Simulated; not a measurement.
# SnS2 (2H monolayer): the gap up the ladder of methods, part 2 of 2

Wanted: a ladder of band gaps for SnS2 (2H monolayer), cheapest first.

Density functionals, hybrids and G0W0, plane waves, PAW. Known limits of the many-body steps: not at the basis limit; coarse mesh for a sheet; no spin-orbit coupling.

So far. Step 4 (HSE06 on the 6×6×1 mesh): The gap stands +0.73 eV against PBE. Step 5 (PBE0 on the 6×6×1 mesh): The gap stands +1.43 eV against PBE.

In doubt: masses and optical values from hybrid runs of this build are listed as unsure (step 7), which bears on the screening that GW takes from such a start.

## 6. G0W0@PBE, 6×6×1 mesh, 651 empty bands, screening to 90 eV, PAW set soft_1 files

G0W0 replaces the xc potential by the self-energy, built once from these orbitals. Only a window of levels is corrected, while the sums run over the empty bands that the input names. This step takes PAW set soft_1 files.

This step: G0W0 on PBE, plane waves, PAW; PAW set soft_1.

File input.yaml:

```yaml
crystal:
  lattice:
    - [3.614401902, 0.0, 0.0]
    - [-1.807200951, 3.1301638666, 0.0]
    - [0.0, 0.0, 29.7]
  atoms:
    - { symbol: Sn, position: [0.3333333333, 0.6666666667, 0.5] }
    - { symbol: S, position: [0.6666666667, 0.3333333333, 0.5544052191] }
    - { symbol: S, position: [0.6666666667, 0.3333333333, 0.4455947809] }
  periodic: [true, true, false]
kpoints:
  mp_grid: { grid: [6, 6, 1] }
hamiltonian:
  xc: pbe
  pseudopotentials: { kind: paw, paw: { folder: soft_1 } }
scf:
  occupations: { method: fixed }
  convergence: { dr2_threshold: 1.0e-10 }
gw:
  n_empty_bands: 651
  ecut_chi: 90.0
  qp_bands: [v2, c2]
  qp_kpoints: band_edges
  screening: { model: contour_deformation }
```

The run is started by

```sh
dft run input.yaml --threads 4 --pin off --max-ram 17510MiB --backend cpu --events-out ev --progress --plain --runs-dir out
```

Numbers of over 12 decimals in the logs are rounded to 6 here.

What it wrote:

```text
[...]
Crystal: 3 atoms, lattice volume = 336.016 Å³
Basis set: ecut = 420 eV, 6435 PW (Γ)
Bands: 17, of which v1, the nominal top of the filled ones, is band 13 counted from 1 (12 counted from 0)
Symmetry: 12 space group operations
[...]
k-points: 7 of 36 (time reversal used)
[...]
1    15     -2.3374    -7.8843    -4.0716   -12.5010  0.7476    -1.7865    -1.7923  root
[...]
6    12     -8.5719   -16.9960     2.4582   -13.9004  0.6588    -9.2125    -9.2093  root
     6    13     -6.5712   -18.0599     2.1008   -15.2609  0.7044    -7.2890    -7.2694  root
     6    14     -4.8016   -11.1858    -3.1993   -15.0678  0.7284    -4.1041    -4.1188  root
     6    15     -3.4635    -8.0401    -3.6891   -12.2740  0.7359    -2.9079    -2.9188  root
[key lines of the parts left out:]
SCF converged after 11 iterations
Free energy (F): -7828.689361 eV
Fermi energy:    -6.419656 eV
```

The job ended after 10 min (4 threads of Arm Neoverse V1, shared host; peak memory 7.5 GiB).

Numbers from this step:

```
bands summed                                 : 664
plane waves in the screening matrix          : 639
G0W0 gap on the mesh                         : 1.963 eV
k of the valence top                         : 0, 0, 0
k of the conduction bottom                   : 0, -0.5, 0
starting gap on the mesh                     : 0.7794 eV
least direct G0W0 gap on the computed points : 2.234 eV
```

The gap on the mesh goes from 0.78 eV to 1.96 eV, a correction of +1.18 eV. Between the two edge states, bare exchange in place of the xc potential would open the gap by 5.68 eV, and correlation takes back 4.49 eV.

## 7. G0W0@HSE06, 6×6×1 mesh, 302 empty bands, screening to 54 eV, PAW set soft_1 files

The same correction from a different start measures what one shot leaves open. Bands and cutoff are not those of the step before, so part of the change comes from them.

This step: G0W0 on HSE06, plane waves, PAW; PAW set soft_1.

Changes to input.yaml since step 6:

```diff
@@ -13,3 +13,3 @@
 hamiltonian:
-  xc: pbe
+  xc: hse06
   pseudopotentials: { kind: paw, paw: { folder: soft_1 } }
@@ -17,6 +17,5 @@
   occupations: { method: fixed }
-  convergence: { dr2_threshold: 1.0e-10 }
 gw:
-  n_empty_bands: 651
-  ecut_chi: 90.0
+  n_empty_bands: 302
+  ecut_chi: 54.0
   qp_bands: [v2, c2]
```

What it wrote:

```text
[...]
Crystal: 3 atoms, lattice volume = 336.016 Å³
Basis set: ecut = 420 eV, 6435 PW (Γ)
Bands: 17, of which v1, the nominal top of the filled ones, is band 13 counted from 1 (12 counted from 0)
Symmetry: 12 space group operations
[...]
k-points: 7 of 36 (time reversal used)
[...]
1    14     -4.2844   -11.4034    -2.7857   -15.0329  0.7817    -3.4283    -3.4405  root
     1    15     -2.0183    -7.6315    -3.6151   -11.8493  0.7867    -1.4080    -1.4156  root
[...]
6    12     -9.3570   -17.0190     2.2628   -14.6045  0.7234    -9.5095    -9.5087  root
     6    13     -7.2604   -18.0882     2.0718   -15.8652  0.7555    -7.4120    -7.4116  root
     6    14     -4.5558   -10.8713    -2.8279   -14.5689  0.7784    -3.6726    -3.6861  root
     6    15     -3.2014    -7.7457    -3.2868   -11.6674  0.7840    -2.5583    -2.5665  root
[key lines of the parts left out:]
Free energy (F): -7833.758216 eV
Fermi energy:    -6.992644 eV
```

The job ended after 5.1 min (4 threads; peak memory 4.1 GiB).

Numbers from this step:

```
bands summed                                 : 315
plane waves in the screening matrix          : 299
G0W0 gap on the mesh                         : 2.405 eV
k of the valence top                         : 0, 0, 0
k of the conduction bottom                   : 0, -0.5, 0
starting gap on the mesh                     : 1.508 eV
least direct G0W0 gap on the computed points : 2.675 eV
```

Against the run with 6×6×1 mesh, 651 empty bands, screening to 90 eV, PAW set soft_1 files on PBE, the gap moves by +0.44 eV, while the start moved by +0.73 eV.

## 8. Gap and cost by level

Times are wall times on 4 threads of Arm Neoverse V1, shared host, good to a factor of about two. G0W0 rows are gaps on the mesh, lowered by the amount that the mesh misses the start's edges, a rough step that assumes the same correction there, and left as they are where G0W0 moved an edge. Each GW time includes its own self-consistent start, and the row with a band path holds that path's cost.

```tsv
level	mesh	empty bands, cutoff	gap (eV)	least direct gap (eV)	time
PBE	6×6×1	-	0.78	1.06	3.8 s
PBE+SOC	9×9×1	-	0.75	1.07	32 s
HSE06	6×6×1	-	1.51	1.84	50 s
PBE0	6×6×1	-	2.21	2.52	48 s
G0W0@PBE	6×6×1	651, 90 eV	1.96	-	10 min
G0W0@HSE06	6×6×1	302, 54 eV	2.41	-	5.1 min
```

## 9. Summary of results

```json
{"PBE": "0.78 eV", "PBE+SOC": "0.75 eV", "HSE06": "1.51 eV", "PBE0": "2.21 eV", "G0W0@PBE": "1.96 eV (664 bands)", "G0W0@HSE06": "2.41 eV (315 bands)", "how G0W0 is read": "gap on the mesh, lowered by the amount that the mesh misses the start's edges, a rough step that assumes the same correction there", "known limits": "not at the basis limit; coarse mesh for a sheet; no spin-orbit coupling"}
```

No functional comes within 0.25 eV of G0W0@PBE. Of the functionals, PBE0 lies nearest G0W0@PBE (+0.25 eV), at 0.077 times its time. The G0W0 values span 0.44 eV over their starting points, which themselves span 0.73 eV; the highest and lowest are at different counts of bands, so the spread is not like for like. PBE0 lies 0.71 eV above HSE06, from the long-range exchange that HSE06 screens away. Spin-orbit coupling changes the PBE gap by −0.03 eV; only rows marked SOC hold it. The G0W0 rows differ in bands and cutoff, so their differences hold a basis part of either sign. Bands and cutoff are finite, so the gap is not at the basis limit. The miss can reach some tenths of an eV and take either sign; the mesh is an error of its own. The mesh in the plane is coarse for a sheet; gap and any exciton binding can still move on denser ones.

[Paths, hosts, dates, memory and timing lines, banners, echoed tables and standing remarks are left out of the program output.]

[Logs are printed without paths, hosts, clocks, repeated set-up lines and the standing remarks that a program may print on its own settings, such as how far it seeks lower states.]

[Runs of the session that timed out or met a known fault of the program may be left out.]

[Cells called generated may have been cut or substituted from an entry of the Crystallography Open Database or the Materials Project.]

[Hosts, paths, dates, database ids (printed as entryN), source tags and the programs' standing remarks are cut or masked in the printed files.]
